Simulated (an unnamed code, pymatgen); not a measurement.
## What cell gives these lines?

A single-phase powder gives the lines below with X-rays of λ = 0.5 Å. It contains As, Mg and Na. Its calculated density is 3.02 g/cm³.

The pattern is calculated, not measured: kinematic powder X-ray diffraction, neutral independent atoms without anomalous dispersion, Lorentz-polarisation factor of an unpolarised beam without monochromator (pymatgen; isotropic B of 0.68 Å² (As), 1.02 Å² (Mg) and 0.92 Å² (Na)). In this Laue class inequivalent planes fall at the same angle; a line is named by one strong member, which may differ between radiations. Listed are lines of intensity 1 or more between 1° and 18°, the first 20.

2θ in degrees (relative intensity): 2.551 (1.4), 7.545 (34), 7.659 (48), 7.688 (13), 8.235 (100), 8.623 (9.3), 9.580 (10), 10.133 (13), 11.352 (49), 12.007 (3.5), 12.783 (4.4), 13.004 (93), 13.385 (35), 14.102 (24), 15.051 (5.3), 15.109 (46), 15.124 (2.1), 15.353 (5.8), 15.411 (18), 15.581 (2.2)

Q: What are the crystal system, the lattice parameters and the possible space groups?

A cell with hexagonal axes accounts for every line: 1/d² = 4(h² + hk + k²)/(3a²) + l²/c². Least squares over the listed lines gives 4/(3a²) = 0.068389 and 1/c² = 0.000881 Å⁻².

| 2θ (°) | 1/d² obs | hkl | 1/d² calc |
| --- | --- | --- | --- |
| 2.551 | 0.00793 | 003 | 0.00793 |
| 7.545 | 0.06926 | 101 | 0.06927 |
| 7.659 | 0.07137 | 009 | 0.07138 |
| 7.688 | 0.07191 | 012 | 0.07191 |
| 8.235 | 0.08249 | 104 | 0.08249 |
| 8.623 | 0.09043 | 015 | 0.09042 |
| 9.580 | 0.11157 | 107 | 0.11157 |
| 10.133 | 0.12478 | 018 | 0.12479 |
| 11.352 | 0.15651 | 1 0 10 | 0.15651 |
| 12.007 | 0.17502 | 0 1 11 | 0.17501 |
| 12.783 | 0.19828 | 0 0 15 | 0.19827 |
| 13.004 | 0.20517 | 110 | 0.20517 |
| 13.385 | 0.21731 | 1 0 13 | 0.21731 |
| 14.102 | 0.24109 | 0 1 14 | 0.24110 |
| 15.051 | 0.27444 | 021 | 0.27444 |
| 15.109 | 0.27655 | 119 | 0.27654 |
| 15.124 | 0.27709 | 202 | 0.27708 |
| 15.353 | 0.28550 | 0 0 18 | 0.28551 |
| 15.411 | 0.28764 | 024 | 0.28766 |
| 15.581 | 0.29399 | 1 0 16 | 0.29397 |

Cell: a = 4.4155 Å, c = 33.6872 Å; volume 568.8 Å³.

All indices obey -h+k+l=3n, so the lattice is rhombohedrally centred (R). The space group sets no further condition on zones or rows. Absences alone leave R3, R-3, R32, R3m and R-3m; intensities must choose among them.

The cell's mass is ρV/1.6605 = 1035 u, which 3 × NaMg4As3 (344.97 u each) matches.

The pattern was computed from this structure, NaMg₄As₃, R-3m (no. 166):

```
site  atom    x    y       z
  3a    As    0    0       0
  6c    As    0    0  0.7766
  6c    Mg    0    0  0.7000
  6c    Mg    0    0  0.9059
  3b    Na  2/3  1/3     5/6
```

A made-up structure: cell and coordinates come from a PBE relaxation of a made-up starting structure.

Run times and hardware (NaMg4As3), all on 4 threads of Arm Neoverse V1, shared host:

| program | run | level | atoms | k-mesh | cutoff | wall time |
| --- | --- | --- | --- | --- | --- | --- |
| pymatgen | X-ray powder pattern | – | – | – | – | 1.4 s |
| unnamed code | cell relaxation | PBE | 8 | 7×7×7 | 420 eV | 43 s |

[Logs are printed without paths, hosts, clocks, repeated set-up lines and the standing remarks that a program may print on its own settings, such as how far it seeks lower states.]

[A formula made up here can match a known compound.]
